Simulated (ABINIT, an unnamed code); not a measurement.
# Tl2Se (Fm-3m): zone-centre phonons, part 3 of 3

Which modes does Tl2Se (Fm-3m) have at the zone centre?

ABINIT 10.8.3; DFT LDA, scalar-relativistic, plane waves, HGH norm-conserving pseudopotentials.

So far, highest optical zone-centre mode (no LO-TO term) (cm⁻¹): step 5 (zone-centre analysis) 98.0; step 6 (ASR 0, chneut 0) 98.1.

The structure was built from a prototype and need not be the compound's stable phase.

## Step 7: The same in the unnamed code

The same cell goes through another code, with its own cutoff. The potentials differ.

This step: DFT LDA, scalar-relativistic, plane waves, PseudoDojo norm-conserving pseudopotentials (unnamed code).

File input.yaml:

```yaml
crystal:
  lattice:
    - [0.0, 3.5393474098, 3.5393474098]
    - [3.5393474098, 0.0, 3.5393474098]
    - [3.5393474098, 3.5393474098, 0.0]
  atoms:
    - { symbol: Se, position: [0.0, 0.0, 0.0] }
    - { symbol: Tl, position: [0.25, 0.25, 0.25] }
    - { symbol: Tl, position: [0.75, 0.75, 0.75] }
kpoints:
  mp_grid: { grid: [8, 8, 8] }
hamiltonian:
  xc: lda
  pseudopotentials: { kind: nc, accuracy: standard }
scf:
  occupations: { method: gaussian, width: 0.02721 }
output:
  eigenvalues: true
phonons:
  method: dfpt
```

Command:

```console
dft run input.yaml --threads 2 --pin off --max-ram 4096MiB --backend cpu --events-out ev --progress --plain --runs-dir out
```

The program printed:

```text
zone centre: on kpoints.mp_grid the ground state, and the responses unless they are solved on pairs of k-points, stand on 59 of the mesh's 512 k-points, reduced under 8 symmetry operations, with k and −k counted as one. Each operation leaves every solved displacement unchanged or reverses it
Engine: dft, aarch64-unknown-linux-gnu
Pseudopotentials: kind: nc
Pseudopotential: Se, nc, valence charge 16, recommended cutoff 1170.089609 eV (normal), Se.nc.paw (PseudoDojo's, or run here from an input of PseudoDojo's; its table is named by hamiltonian.pseudopotentials.accuracy)
Pseudopotential: Tl, nc, valence charge 13, recommended cutoff 843.552974 eV (normal), Tl.nc.paw (PseudoDojo's, or run here from an input of PseudoDojo's; its table is named by hamiltonian.pseudopotentials.accuracy)
Functional definition: SPW92
  exchange = slater_x
  correlation = pw_c
Crystal: 3 atoms, lattice volume = 88.675 Å³
Basis set: ecut = 1170.089609 eV, 7991 PW (Γ), exchange–correlation on 120×120×120 points (8 copies of the dense FFT grid, shifted against one another)
Bands: 26, of which v1, the nominal top of the filled ones, is band 21 counted from 1 (20 counted from 0)
Symmetry: 48 space group operations
k-points: 59 of 512 (irreducible under 8 space group operations, time reversal used)
Non-local potential: Se, projectors of the file, l = 0: 2, l = 1: 2, l = 2: 2
Non-local potential: Tl, projectors of the file, l = 0: 2, l = 1: 2, l = 2: 2
Initial density: superposition of atomic densities (chi_scale 0.1, normalization cell, long waves kept (reshape's long-wave potential 0.00 eV rms))
Initial wavefunctions: pseudopotential atomic-orbital guess
Functional: x = slater, c = lda
SCF iter   1: F=—  HF=-6601.758438 eV  |F-HF|=—  |Δ(HF+E_count)|=         —  Δρ=5.22e-2  dr2=4.94e0  ethr=3.10e-3  ⟨swp⟩=6.5  Hψ=6937  notcnv=0
preconditioner: auto → none  [insulator: Δε(μ)=0.098 eV  Ē_g=12.858 eV  σ=0.027 eV  W_gap=0.75  n_scr=14 (ndim 8)  ℏωp=22.3 eV  f_vac=0.050  D(μ)=0.78/eV (n_scr^D=0)  ε∞_Penn≈4.0]
SCF iter   2: F=—  HF=-6600.711119 eV  |F-HF|=—  |Δ(HF+E_count)|=    1.05e0  Δρ=2.80e-2  dr2=1.86e0  ethr=3.10e-3  ⟨swp⟩=4.2  Hψ=4019  notcnv=0  defer=56
SCF iter   3: F=—  HF=-6600.208109 eV  |F-HF|=—  |Δ(HF+E_count)|=   5.03e-1  Δρ=7.86e-3  dr2=4.12e-2  ethr=3.10e-3  ⟨swp⟩=3.0  Hψ=2675  notcnv=0  defer=56
SCF iter   4: F=—  HF=-6600.189202 eV  |F-HF|=—  |Δ(HF+E_count)|=   1.89e-2  Δρ=1.25e-3  dr2=9.89e-4  ethr=9.80e-5  ⟨swp⟩=2.7  Hψ=3102  notcnv=0  defer=56
SCF iter   5: F=—  HF=-6600.188783 eV  |F-HF|=—  |Δ(HF+E_count)|=   4.19e-4  Δρ=4.48e-4  dr2=6.10e-5  ethr=2.35e-6  ⟨swp⟩=2.0  Hψ=2313  notcnv=0  defer=56
SCF iter   6: F=—  HF=-6600.188770 eV  |F-HF|=—  |Δ(HF+E_count)|=   1.33e-5  Δρ=8.20e-5  dr2=3.94e-6  ethr=1.45e-7  ⟨swp⟩=2.0  Hψ=2690  notcnv=0  defer=56
SCF iter   7: F=—  HF=-6600.189009 eV  |F-HF|=—  |Δ(HF+E_count)|=   2.39e-4  Δρ=9.29e-6  dr2=1.78e-8  ethr=9.37e-9  ⟨swp⟩=1.9  Hψ=1667  notcnv=0  defer=56
SCF iter   8: F=—  HF=-6600.189009 eV  |F-HF|=—  |Δ(HF+E_count)|=   8.04e-9  Δρ=5.32e-7  dr2=1.95e-10  ethr=4.25e-11  ⟨swp⟩=2.1  Hψ=2449  notcnv=0  defer=56
SCF iter   9: F=-6600.189009 eV  HF=-6600.189009 eV  |F-HF|=4.55e-12  |Δ(HF+E_count)|=  7.19e-11  Δρ=1.23e-7  dr2=6.54e-12  ethr=1.00e-12  ⟨swp⟩=15.2  Hψ=11188  notcnv=0
SCF 1 converged in 9 iterations: F = -6600.189009 eV  dr2 = 6.54e-12
DFPT response loops at Γ: preconditioner auto → Resta (q_TF=auto, 2.409 Å⁻¹)  ε∞=16.5 (no band partly filled); β = 1.00, the filter's whole step (`scf.mixing.beta` (0.50) is not read by the response loops at its default; to damp them type it under 1.00, their step now; it binds the ground state too); Broyden in place of MSR1
SCF converged after 9 iterations
Free energy (F): -6600.189009 eV
Harris-Foulkes:  -6600.189009 eV  (|F-HF|=4.55e-12)
Internal energy: -6600.189009 eV  (E = F + TS)
E sigma→0 (E₀):  -6600.189009 eV
Fermi energy:    9.068474 eV
--- Per-component energies (eV) ---
  E_band       = -393.736401
  E_kinetic    = 3834.550087
  E_local      = -4705.465758  (includes V_loc(G=0)·N_el)
  E_nonlocal   = -1953.697958
  E_hartree    = 1728.431975
  E_xc         = -1680.737151
  E_vxc        = -1025.986650  (∫ρ·V_xc dr)
  E_ewald      = -3823.270204
  E_smearing   = -0.000000  (= −TS)
  E_closure    = 0.000000  (closes the sum)
  Σ components = -6600.189009   (vs F -6600.189009, Δ=0.00e0)
--- Band table (eV; the first three rows and the last of 59) ---
  k-point 0: bands = [... 17 lower, 5.9279, 6.6870, 6.6870, 6.6870, 9.5969, 9.5969, 9.5969, 14.2584, ... 1 higher]
  k-point 1: bands = [... 17 lower, 5.3856, 6.5716, 6.5716, 6.8414, 9.8195, 9.8195, 10.4202, 13.7388, ... 1 higher]
  k-point 2: bands = [... 17 lower, 4.3541, 6.3449, 6.3449, 7.5869, 10.2541, 10.2541, 11.4594, 13.4488, ... 1 higher]
  k-point 58: bands = [... 17 lower, 2.2190, 4.8069, 7.9186, 7.9186, 9.5367, 10.5027, 13.3858, 13.3858, ... 1 higher]
--- Phonons (Γ-DFPT): 2 representative perturbations + reference, on 59 of 512 k-points (Σ response iterations 6) ---
  k mesh reduced under 8 symmetry operations, with k and −k counted as one. Each operation leaves every solved displacement unchanged or reverses it
  ASR residual: 4.181e-4 → 0.000e0 eV/Å²; symmetrization residual: 1.646e-5 eV/Å²
  ASR residual per site (eV/Å²): 4.18e-4 4.19e-5 4.19e-5
  Γ frequencies (cm⁻¹): 0.00 0.00 0.00 70.10 70.10 70.10 115.64 115.64 115.64
  non-analytic LO–TO correction: not included (Born effective charges unavailable; polar crystals: no LO–TO splitting at Γ)
```

Wall time 78 s (2 threads of Arm Neoverse V2, shared host); peak memory 1.6 GiB; 2.6 min of CPU time.

Numbers from this step:

```yaml
gap_on_the_k_mesh: 0.2214 eV
sum_rule_residual_before_enforcement: 4.18e-4 eV/Å²
highest_optical_zone_centre_mode_no_lo_to_term: 115.6 cm⁻¹
lowest_optical_zone_centre_mode: 70.1 cm⁻¹
```

## Step 8: The two compared: ABINIT HGH and the unnamed code, PseudoDojo

Numbers from this step:

```yaml
root_mean_square_difference: 13.45 cm⁻¹
largest_difference: 17.6 cm⁻¹
```

Optical modes, paired by symmetry label. Frequencies side by side, by row:

```
q (reciprocal lattice)  mode  ABINIT HGH (cm⁻¹)  unnamed, PseudoDojo (cm⁻¹)
                 0 0 0     4               62.9                       70.1
                 0 0 0     5               62.9                       70.1
                 0 0 0     6               62.9                       70.1
                 0 0 0     7                 98                      115.6
                 0 0 0     8                 98                      115.6
                 0 0 0     9                 98                      115.6
```

At the zone centre the largest difference (acoustic modes at Γ apart) is 18 % of the highest mode.

## Step 9: Results

| Property | Result |
| --- | --- |
| space group after relaxation | Fm-3m |
| volume per atom | 29.6 Å³ |
| gap on the k-mesh | 0.202 eV |
| highest optical zone-centre mode (no LO-TO term) | 98.0 cm⁻¹ |
| lowest optical zone-centre mode | 62.9 cm⁻¹ |
| imaginary optical modes at the zone centre (no q mesh in this session) | none |
| largest difference from the unnamed code, PseudoDojo | 17.6 cm⁻¹ |

**Reading.** At the LDA level the optical modes of Tl2Se (Fm-3m) at the zone centre run from 63 to 98 cm⁻¹. On other potentials, and in a cell that was not relaxed for them, the second run differs strongly on some modes. A gap of 0.20 eV stands on the final mesh although smearing was kept, so ε∞, Born charges and the LO-TO term are missing. ABINIT HGH and the unnamed code, PseudoDojo differ by 13.4 cm⁻¹ in the root mean square and by 17.6 cm⁻¹ at most, 18.0 % of the highest mode compared (acoustic modes at Γ left out); the two use different potentials, and the cell was not relaxed for the second set. These are harmonic frequencies at zero temperature: anharmonic shifts and linewidths and thermal expansion are left out. Spin-orbit coupling is left out, which can matter for the heavy elements here. The HGH files keep few electrons and have no core correction, which is cheap but rough for Tl. The structure is a hypothetical one, built on a prototype.

[Host names and launcher messages were left out of these logs when they were recorded.]

[Logs are printed without paths, hosts, clocks, repeated set-up lines and the standing remarks that a program may print on its own settings, such as how far it seeks lower states.]

[Hosts, paths, dates, database ids (printed as entryN), source tags and the programs' standing remarks are cut or masked in the printed files.]
